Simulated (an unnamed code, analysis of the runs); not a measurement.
**Scatterers in a Rh chain started as a strip of triangles**

Wanted: T(E), conductance and thermopower of the chain with each of a few defects.

Method: DFT PBE, plane waves, PAW; relaxation of a chain's period, in the first sound run; inputs show where later runs differ, in the unnamed code.

Report form: the programs' logs are mostly left out.

**1. Starting point**

The cell holds 2 atoms: 2 Rh. Cell: a = 9.000 Å, b = 7.500 Å, c = 2.779 Å, α = 90.0°, β = 90.0°, γ = 90.0°. Vacuum lies along a and b. The structure's axis is c.

Structure file:

```cif
data_structure
_symmetry_space_group_name_H-M 'P 1'
_symmetry_Int_Tables_number 1
_cell_length_a 9.0000
_cell_length_b 7.5000
_cell_length_c 2.7789
_cell_angle_alpha 90.000
_cell_angle_beta 90.000
_cell_angle_gamma 90.000
_cell_volume 187.58
loop_
_atom_site_label
_atom_site_type_symbol
_atom_site_fract_x
_atom_site_fract_y
_atom_site_fract_z
_atom_site_occupancy
Rh1 Rh 0.36810 0.50000 0.00000 1
Rh2 Rh 0.63190 0.50000 0.50000 1
```

**2. Relaxation of atoms and period**

Band widths follow the bond lengths, so the chain is relaxed first. The atoms and the third cell vector are free; the box across stays fixed as vacuum. Moments are seeded so that a magnetic state can form if it lies lower. A Fermi-Dirac smearing is set since the result may be a metal. The pressure printed is a third of the stress's trace over the whole box, vacuum included; only the stress along the axis is relaxed.

Contents of input.yaml:

```yaml
crystal:
  lattice:
    - [9.0, 0.0, 0.0]
    - [0.0, 7.5, 0.0]
    - [0.0, 0.0, 2.77894]
  atoms:
    - { symbol: Rh, position: [0.368097778, 0.5, 0.0], spin: 1.0 }
    - { symbol: Rh, position: [0.631902222, 0.5, 0.5], spin: 1.0 }
magnetization:
  spin_polarized: true
kpoints:
  mp_grid: { grid: [1, 1, 29] }
scf:
  occupations: { method: fermi_dirac, width: 0.05 }
hamiltonian:
  xc: pbe
relax:
  cell: { fix: [a, b, alpha, beta, gamma] }
  max_steps: 60
```

Started as:

```console
> dft run input.yaml --threads 4 --pin off --max-ram 8192MiB --backend cpu --events-out ev --progress --plain --runs-dir out
```

Run time: 8.1 s. Hardware: 4 threads of Intel Xeon 6975P-C (Granite Rapids), shared host; peak memory 0.58 GiB; 26 s of CPU time.

Relaxation path:

```csv
step,energy less that of the first step (eV),largest force component (eV/Å),pressure (GPa),volume (Å³)
1,0.0000,1.9279,-3.26,187.58
2,-0.4969,1.0575,0.11,181.33
3,-0.6072,0.5017,-0.75,173.32
4,-0.6218,0.0703,-0.13,171.79
5,-0.6223,0.0024,-0.10,172.18
6*,-0.6203,0.0017,-0.09,172.18
```

Relaxation steps marked * repeat the geometry before them on a plane-wave basis chosen anew for their cell, so energy and pressure can jump there.

Forces are held to the 8 operations that the run works with; a distortion that breaks them can't arise in this run.

```csv
cell as run,before,after,change
c (Å),2.779,2.551,-8.2 %
```

The atoms that moved most (Å, along periodic axes as changes of fractional coordinates times the final cell, across vacuum about the mean position):

```csv
atom,dx,dy,dz,length
Rh1,0.121,0.000,0.000,0.121
Rh2,-0.121,0.000,0.000,0.121
```

Final coordinates:

```
Rh
1.0
     9.00000    0.00000    0.00000
     0.00000    7.50000    0.00000
     0.00000    0.00000    2.55085
Rh
2
Cartesian
  3.4342 3.7500 0.0000
  5.5658 3.7500 1.2754
```

Numbers from this step:

* energy at zero smearing: -12800.7325 eV
* total moment: 2.798 μB
* absolute moment: 2.818 μB
* cell length along the wire: 2.551 Å

Site moment by atom:

```csv
atom,site moment (μB)
Rh1,1.17
Rh2,1.17
```

The cell's length comes to 2.551 Å with an absolute moment of 2.82 μB a cell.

**3. The perfect wire**

This step: DFT PBE, plane waves, PAW; channels and complex bands of a perfect chain (unnamed code).

At the relaxed period the Bloch states of the perfect chain are found at each energy: those that move forward count the open channels, and those that decay describe how a disturbance dies away inside the wire itself. An energy step of 0.035 eV is under the 0.039 eV that the program asks for its thermal average at 300 K.

input.yaml, the sections that differ from step 2:

```yaml
crystal:
  lattice:
    - [9.0, 0.0, 0.0]
    - [0.0, 7.5, 0.0]
    - [0.0, 0.0, 2.5508509879]
  atoms:
    - { symbol: Rh, position: [0.3815829, 0.5, 0.0], spin: 1.17 }
    - { symbol: Rh, position: [0.6184171, 0.5, 0.5], spin: 1.17 }
kpoints:
  mp_grid: { grid: [1, 1, 32] }
output:
  transmission:
    e_range: [-2, 2]
    de: 0.035
    kmesh: [1, 1]
    reduced_basis: true
    leads: [[0, 0]]
# magnetization, scf, hamiltonian: as in step 2
# relax: removed
```

The job ended after 34 s (4 threads; peak memory 0.85 GiB; 2 min of CPU time).

Numbers from this step:

```yaml
energy_at_zero_smearing: -12800.7318 eV
total_moment: 2.789 μB
absolute_moment: 2.811 μB
channels_at_the_energy_nearest_the_fermi_level_spin_up: 2
channels_at_the_energy_nearest_the_fermi_level_spin_down: 6
conductance_of_the_lead_as_this_run_defines_it: 4.221 G₀
band_gap: 0 eV
```

The open channels of the lead by energy, zero at the Fermi level:

```csv
energy (eV),spin up,spin down
-2.00,4,3
-1.90,5,4
-1.79,5,4
-1.69,4,4
-1.58,6,4
-1.48,6,4
-1.37,6,4
-1.23,7,5
-1.12,7,5
-1.02,6,4
-0.92,6,4
-0.81,6,4
-0.70,6,4
-0.60,6,6
-0.49,6,6
-0.39,5,6
-0.28,5,7
-0.18,5,7
-0.07,3,6
-0.01,2,6
0.07,2,6
0.17,3,6
0.28,3,6
0.38,3,6
0.48,3,6
0.59,3,5
0.69,3,5
0.80,2,4
0.91,2,4
1.01,2,4
1.11,2,3
1.22,2,3
1.36,2,3
1.47,2,3
1.57,2,2
1.68,2,2
1.78,2,2
1.89,2,2
1.99,2,2
```

Spin up; the slowest values at each energy, most degenerate partners merged, listed up to 1.5 1/Å. The Im kz of the slowest decaying states by energy, zero at the Fermi level:

```csv
energy (eV),decay 1 (Å⁻¹),decay 2 (Å⁻¹),decay 3 (Å⁻¹),decay 4 (Å⁻¹)
-2.000,0.0415,0.237,0.354,0.811
-1.790,0.161,0.335,0.739,1.07
-1.615,0.110,0.310,0.666,1.02
-1.405,0.127,0.277,0.556,0.947
-1.195,0.241,0.413,0.856,1.18
-0.985,0.192,0.214,0.309,0.717
-0.810,0.120,0.278,0.446,1.13
-0.600,0.252,0.357,0.383,1.11
-0.390,0.198,0.221,0.501,0.579
-0.215,0.184,0.286,0.582,0.671
-0.005,0.0184,0.110,0.171,0.343
0.205,0.134,0.259,0.382,0.715
0.415,0.177,0.319,0.413,0.763
0.590,0.199,0.358,0.433,0.798
0.800,0.0757,0.214,0.398,0.454
1.010,0.125,0.220,0.433,0.471
1.185,0.145,0.218,0.458,0.483
1.395,0.156,0.208,0.485,0.495
1.605,0.156,0.188,0.505,0.510
1.815,0.144,0.155,0.512,0.532
```

Spin down; the slowest values at each energy, most degenerate partners merged, listed up to 1.5 1/Å. Im kz of the slowest decaying states against energy, zero at the Fermi level:

```csv
energy (eV),decay 1 (Å⁻¹),decay 2 (Å⁻¹),decay 3 (Å⁻¹),decay 4 (Å⁻¹)
-2.000,0.216,0.233,0.297,0.550
-1.790,0.279,0.290,0.454,0.935
-1.615,0.297,0.340,0.357,0.896
-1.405,0.179,0.295,0.360,0.845
-1.195,0.273,0.359,0.788,1.12
-0.985,0.0643,0.226,0.344,0.720
-0.810,0.128,0.155,0.324,0.653
-0.600,0.154,0.292,0.552,0.980
-0.390,0.117,0.254,0.415,0.912
-0.215,0.212,0.299,0.841,1.08
-0.005,0.136,0.185,0.244,0.721
0.205,0.176,0.212,0.433,1.02
0.415,0.170,0.323,0.398,0.997
0.590,0.111,0.155,0.498,0.501
0.800,0.117,0.279,0.584,0.626
1.010,0.221,0.333,0.650,0.709
1.185,0.0934,0.276,0.365,0.696
1.395,0.133,0.326,0.394,0.742
1.605,0.0401,0.150,0.367,0.417
1.815,0.0924,0.151,0.401,0.436
```

By hand: the program gives 4.8450 × 10^14 S/m² over the cell's cross-section of 67.50 Å² = 6.750 × 10^-19 m², so one cell conducts 3.270 × 10^-4 S. Divided by G0 = 2e²/h = 7.748 × 10^-5 S this is 4.22 G0, a resistance of 3.06 kΩ.

At the computed energy nearest the Fermi level there are 2 spin-up and 6 spin-down channels, and the thermal average gives 4.22 G₀.

**4. Relaxing the junction**

This step: DFT PBE, plane waves, PAW; relaxation of a junction in a chain, ends held (unnamed code).

System of this step: Rh chain started as a strip of triangles, one Rh replaced by Pt. The cell holds 18 atoms: 17 Rh and 1 Pt. Cell: a = 9.000 Å, b = 7.500 Å, c = 22.958 Å, α = 90.0°, β = 90.0°, γ = 90.0°. Regions: held atoms, 12 atoms (12 Rh); free atoms, 6 atoms (5 Rh and 1 Pt). Vacuum lies along a and b. The structure's axis is c.

6 atoms at the defect are free to relax, while 12 stay where the perfect chain has them, so that the ends still repeat as a lead.

Contents of input.yaml:

```yaml
crystal:
  lattice:
    - [9.0, 0.0, 0.0]
    - [0.0, 7.5, 0.0]
    - [0.0, 0.0, 22.9576588908]
  atoms:
    - { symbol: Rh, position: [0.3815829, 0.5, 0.0], spin: 1.17 }
    - { symbol: Rh, position: [0.6184171, 0.5, 0.055555556], spin: 1.17 }
    - { symbol: Rh, position: [0.3815829, 0.5, 0.111111111], spin: 1.17 }
    - { symbol: Rh, position: [0.6184171, 0.5, 0.166666667], spin: 1.17 }
    - { symbol: Rh, position: [0.3815829, 0.5, 0.222222222], spin: 1.17 }
    - { symbol: Rh, position: [0.6184171, 0.5, 0.277777778], spin: 1.17 }
    - { symbol: Rh, position: [0.3815829, 0.5, 0.333333333], spin: 1.17 }
    - { symbol: Rh, position: [0.6184171, 0.5, 0.388888889], spin: 1.17 }
    - { symbol: Pt, position: [0.3815829, 0.5, 0.444444444], spin: 0.6 }
    - { symbol: Rh, position: [0.6184171, 0.5, 0.5], spin: 1.17 }
    - { symbol: Rh, position: [0.3815829, 0.5, 0.555555556], spin: 1.17 }
    - { symbol: Rh, position: [0.6184171, 0.5, 0.611111111], spin: 1.17 }
    - { symbol: Rh, position: [0.3815829, 0.5, 0.666666667], spin: 1.17 }
    - { symbol: Rh, position: [0.6184171, 0.5, 0.722222222], spin: 1.17 }
    - { symbol: Rh, position: [0.3815829, 0.5, 0.777777778], spin: 1.17 }
    - { symbol: Rh, position: [0.6184171, 0.5, 0.833333333], spin: 1.17 }
    - { symbol: Rh, position: [0.3815829, 0.5, 0.888888889], spin: 1.17 }
    - { symbol: Rh, position: [0.6184171, 0.5, 0.944444444], spin: 1.17 }
magnetization:
  spin_polarized: true
kpoints:
  mp_grid: { grid: [1, 1, 3] }
scf:
  occupations: { method: fermi_dirac, width: 0.05 }
hamiltonian:
  xc: pbe
relax:
  constraints: [{ sites: [0, 1, 2, 3, 4, 5, 12, 13, 14, 15, 16, 17] }]
  f_tol: 0.03
  max_steps: 40
```

Run time: 81 s. Hardware: 4 threads; peak memory 4.4 GiB; 4.2 min of CPU time.

Relaxation path:

```csv
step,energy less that of the first step (eV),largest force component (eV/Å)
1,0.0000,0.7146
2,-0.0284,0.0782
3,-0.0302,0.0294
4,-0.0310,0.0075
```

The atoms that moved most (Å):

```csv
atom,dx,dy,dz,length
Pt9,-0.128,0.000,-0.005,0.128
Rh10,-0.067,0.000,0.004,0.067
Rh8,-0.060,0.000,-0.008,0.060
Rh11,-0.053,0.000,0.019,0.056
Rh7,-0.041,0.000,-0.026,0.048
Rh12,-0.016,0.000,-0.009,0.019
```

This step gave:

- energy at zero smearing: -121327.3499 eV
- total moment: 24.10 μB
- absolute moment: 24.33 μB

Site moment by atom:

```csv
atom,site moment (μB)
Rh1,1.17
Rh2,1.17
Rh3,1.16
Rh4,1.15
Rh5,1.19
Rh6,1.18
Rh7,1.14
Rh8,1.15
Pt9,0.51
Rh10,1.15
Rh11,1.13
Rh12,1.18
Rh13,1.18
Rh14,1.14
Rh15,1.16
Rh16,1.17
Rh17,1.17
Rh18,1.17
```

The largest force component on a free atom ends at 0.008 eV/Å, under the limit of 0.03. Pt ends nearest to Rh at 2.54 Å, Rh at 2.54 Å, Rh at 2.57 Å and Rh at 2.58 Å; its sphere holds +0.51 μB.

**5. The open system, 18 atoms, defect one Rh replaced by Pt**

This step: DFT PBE, plane waves, PAW; transmission of a junction in a chain (unnamed code).

The cell is now read as a scatterer between two semi-infinite leads, named by two sites one period apart. The scattering states in its self-consistent potential are matched to the leads' states at each energy. One point across is taken, as for a wire in vacuum.

Contents of input.yaml:

```yaml
crystal:
  lattice:
    - [9.0, 0.0, 0.0]
    - [0.0, 7.5, 0.0]
    - [0.0, 0.0, 22.9576588908]
  atoms:
    - { symbol: Rh, position: [0.3815829, 0.5, -1.0e-10], spin: 1.17 }
    - { symbol: Rh, position: [0.6184171, 0.5, 0.0555555559], spin: 1.17 }
    - { symbol: Rh, position: [0.3815829, 0.5, 0.1111111109], spin: 1.17 }
    - { symbol: Rh, position: [0.6184171, 0.5, 0.1666666669], spin: 1.17 }
    - { symbol: Rh, position: [0.3815829, 0.5, 0.2222222219], spin: 1.17 }
    - { symbol: Rh, position: [0.6184171, 0.5, 0.2777777779], spin: 1.17 }
    - { symbol: Rh, position: [0.377081655, 0.5, 0.3322018589], spin: 1.14 }
    - { symbol: Rh, position: [0.6117790563, 0.5, 0.3885534843], spin: 1.15 }
    - { symbol: Pt, position: [0.3673541453, 0.5, 0.4442458644], spin: 0.51 }
    - { symbol: Rh, position: [0.6110147538, 0.5, 0.5001616791], spin: 1.15 }
    - { symbol: Rh, position: [0.3757357332, 0.5, 0.5563721298], spin: 1.13 }
    - { symbol: Rh, position: [0.6166189961, 0.5, 0.6107186492], spin: 1.18 }
    - { symbol: Rh, position: [0.3815829, 0.5, 0.6666666669], spin: 1.17 }
    - { symbol: Rh, position: [0.6184171, 0.5, 0.7222222219], spin: 1.17 }
    - { symbol: Rh, position: [0.3815829, 0.5, 0.7777777779], spin: 1.17 }
    - { symbol: Rh, position: [0.6184171, 0.5, 0.8333333329], spin: 1.17 }
    - { symbol: Rh, position: [0.3815829, 0.5, 0.8888888889], spin: 1.17 }
    - { symbol: Rh, position: [0.6184171, 0.5, 0.9444444444], spin: 1.17 }
magnetization:
  spin_polarized: true
kpoints:
  mp_grid: { grid: [1, 1, 6] }
scf:
  occupations: { method: fermi_dirac, width: 0.05 }
hamiltonian:
  xc: pbe
output:
  transmission:
    e_range: [-2, 2]
    de: 0.035
    kmesh: [1, 1]
    reduced_basis: true
    leads: [[16, 0]]
  dos: { projected: true, e_range: [-4, 3] }
  write_potential: true
  write_density: true
  volumetric_format: npy
```

Elapsed: 3.4 min, on 4 threads; peak memory 6.3 GiB.

Numbers from this step:

- energy at zero smearing: -121327.3454 eV
- total moment: 24.11 μB
- absolute moment: 24.32 μB
- transmission at the energy nearest the Fermi level, spin up: 1.967
- transmission at the energy nearest the Fermi level, spin down: 4.562
- step of the lead's Hamiltonian: 2.1 meV
- conductance of the junction: 3.405 G₀

The transmission by energy, zero at the Fermi level:

```csv
energy (eV),spin up,spin down
-2.000,3.71,2.70
-1.895,4.83,3.67
-1.860,4.83,3.80
-1.790,4.64,3.80
-1.685,3.85,3.86
-1.615,5.77,3.87
-1.510,5.81,3.88
-1.405,5.82,3.89
-1.300,5.79,4.10
-1.195,6.57,4.35
-1.090,5.56,4.40
-0.985,5.72,3.51
-0.915,5.79,3.51
-0.810,5.02,3.48
-0.705,4.91,3.29
-0.670,5.39,3.96
-0.600,4.98,4.67
-0.565,5.74,4.74
-0.495,5.24,4.72
-0.390,4.80,4.37
-0.285,4.76,5.31
-0.250,4.72,5.31
-0.215,4.67,5.31
-0.110,2.97,4.90
-0.005,1.97,4.56
0.100,1.65,3.10
0.205,2.82,4.93
0.310,2.86,5.05
0.415,2.88,4.98
0.485,2.89,5.23
0.590,2.90,4.28
0.660,2.91,3.96
0.695,2.89,4.03
0.800,1.93,3.80
0.905,1.93,3.83
1.010,1.94,3.78
1.115,1.94,2.88
1.185,1.94,2.88
1.290,1.94,2.88
1.395,1.95,2.87
1.500,1.95,2.81
1.605,1.95,1.93
1.710,1.95,1.94
1.815,1.95,1.94
1.885,1.95,1.94
```

The open channels of the lead by energy, zero at the Fermi level:

```csv
energy (eV),spin up,spin down
-2.000,4,3
-1.895,5,4
-1.790,5,4
-1.685,4,4
-1.615,6,4
-1.510,6,4
-1.405,6,4
-1.300,6,5
-1.195,7,5
-1.090,6,5
-0.985,6,4
-0.915,6,4
-0.810,6,4
-0.705,6,4
-0.600,6,6
-0.495,6,6
-0.390,5,6
-0.285,5,7
-0.215,5,7
-0.110,3,6
-0.005,2,6
0.100,2,6
0.205,3,6
0.310,3,6
0.415,3,6
0.485,3,6
0.590,3,5
0.695,3,5
0.800,2,4
0.905,2,4
1.010,2,4
1.115,2,3
1.185,2,3
1.290,2,3
1.395,2,3
1.500,2,3
1.605,2,2
1.710,2,2
1.815,2,2
1.885,2,2
```

Projected DOS an atom over height of the atomic layer and energy from the Fermi level.  broadened by a Gaussian of 0.15 eV, since few k-points sample the long cell.

Ten even steps from '0' (0.28 states/eV) to '9' (3.64 states/eV), each cell a mean:
```
000000000000000000
000000000000000000
111111101111111111
344433313334443434
555655525556555555
666666636666666666
667677747776766666
777766868667777767
887788999887788888
777787787787777777
667666565666766666
555555474555555555
444444454444444444
444444444444444444
444444444444444444
444433343344444444
333333353333333333
332333353333233323
444444333444444444
434443222344444444
333333222334333333
333333353333333333
```
Columns: height of the atomic layer (Å) from 1.28 to 23.0; rows upwards: energy from the Fermi level (eV) from -3.98 to 1.47.

By hand: the program gives 3.9081 × 10^14 S/m² over the cell's cross-section of 67.50 Å² = 6.750 × 10^-19 m², so one cell conducts 2.638 × 10^-4 S. Divided by G0 = 2e²/h = 7.748 × 10^-5 S this is 3.40 G0, a resistance of 3.79 kΩ.

The conductance is 3.40 G₀, with 2 spin-up and 6 spin-down channels open in the lead. The lead's Hamiltonian steps by 2.1 meV, which the program lets pass, though it counts in the error estimate. The largest term of the program's error estimate is 760 %.

**6. Conductance and thermopower from T(E), 18 atoms**

This step: Landauer integrals over the computed T(E), interpolated linearly between its energies (analysis of the runs above).

Conductance and thermopower are moments of T(E) over the thermal window; sliding the window along E stands for a gate that leaves T(E) rigid.

Numbers from this step:

- conductance at 300 K, interpolated from T(E): 3.383 G₀
- thermopower at 300 K: 13.82 μV/K
- Lorenz number over L0: 1.011
- spin polarisation of the transmission: -39.65 %

T(E) held rigid; rough near sharp steps of T(E). Table of conductance at 300 K by shift of the leads' level:

```csv
shift of the leads' level (eV),conductance at 300 K (G₀)
-1.65,4.45
-1.55,4.82
-1.45,4.84
-1.40,4.85
-1.30,4.98
-1.20,5.35
-1.10,5.12
-1.05,4.87
-0.95,4.64
-0.85,4.43
-0.75,3.90
-0.65,4.67
-0.60,4.94
-0.50,4.98
-0.40,4.71
-0.30,4.95
-0.20,4.77
-0.15,4.35
-0.05,3.72
0.05,3.08
0.15,3.21
0.20,3.66
0.30,3.94
0.40,3.96
0.50,3.94
0.60,3.58
0.65,3.44
0.75,2.96
0.85,2.88
0.95,2.85
1.05,2.55
1.10,2.44
1.20,2.41
1.30,2.41
1.40,2.40
1.45,2.39
1.55,2.18
1.65,1.96
```

T(E) held rigid; rough near sharp steps of T(E). The thermopower at 300 K by shift of the leads' level:

shift of the leads' level (eV), thermopower at 300 K (μV/K) and a bar from the least value:
```
    -1.65      -11.4 ######
    -1.55       -1.6 ################
    -1.45       -0.2 #################
    -1.40       -0.7 ################
    -1.30       -4.1 #############
    -1.20       -2.1 ###############
    -1.10        6.7 #######################
    -1.05        6.6 #######################
    -0.95        1.4 ##################
    -0.85        8.3 #########################
    -0.75       -2.7 ##############
    -0.65      -10.9 #######
    -0.60       -6.0 ###########
    -0.50        4.6 #####################
    -0.40       -0.5 #################
    -0.30       -1.9 ###############
    -0.20        9.3 ##########################
    -0.15       13.9 ##############################
    -0.05       11.9 ############################
     0.05       11.5 ############################
     0.15      -18.1 
     0.20      -13.0 #####
     0.30       -1.5 ################
     0.40       -0.8 ################
     0.50        4.5 #####################
     0.60        6.2 #######################
     0.65        7.4 ########################
     0.75        8.2 #########################
     0.85        0.2 #################
     0.95        3.0 ####################
     1.05        9.3 ##########################
     1.10        3.6 ####################
     1.20        0.1 #################
     1.30        0.1 #################
     1.40        0.7 ##################
     1.45        2.2 ###################
     1.55       11.2 ###########################
     1.65        2.5 ###################
```

The two levels move by half the bias each and T(E) is held rigid. Current from the zero-bias T(E) against bias:

```csv
bias (V),current from the zero-bias T(E) (μA)
0.000,0
0.100,26.3
0.200,52.7
0.300,80.5
0.400,112
0.500,145
0.600,180
0.700,214
0.800,248
0.900,281
1.000,316
1.100,350
1.200,384
1.300,416
1.400,446
1.500,474
1.600,500
1.700,528
1.800,557
1.900,586
2.000,615
```

By hand, Mott's formula: S = −(π²k²T/3e) d ln T/dE, and π²k²T/3e = 7.33 μV/K × eV at 300 K. The computed T is 7.79 at -0.075 eV and 6.14 at +0.065 eV (both spins added), so d ln T/dE ≈ -1.70 per eV and S ≈ 12.5 μV/K, against 13.8 from the integrals.

The thermopower is 13.8 μV/K. The Lorenz ratio is 1.01, where the Wiedemann-Franz law gives 1. Moving the level by up to 0.1 eV either way gives -2.8 to 14 μV/K.

(Part 1 of 2 ends here.)

[Logs are printed without paths, hosts, clocks, repeated set-up lines and the standing remarks that a program may print on its own settings, such as how far it seeks lower states.]

[Hosts, paths, dates, database ids (printed as entryN), source tags and the programs' standing remarks are cut or masked in the printed files.]
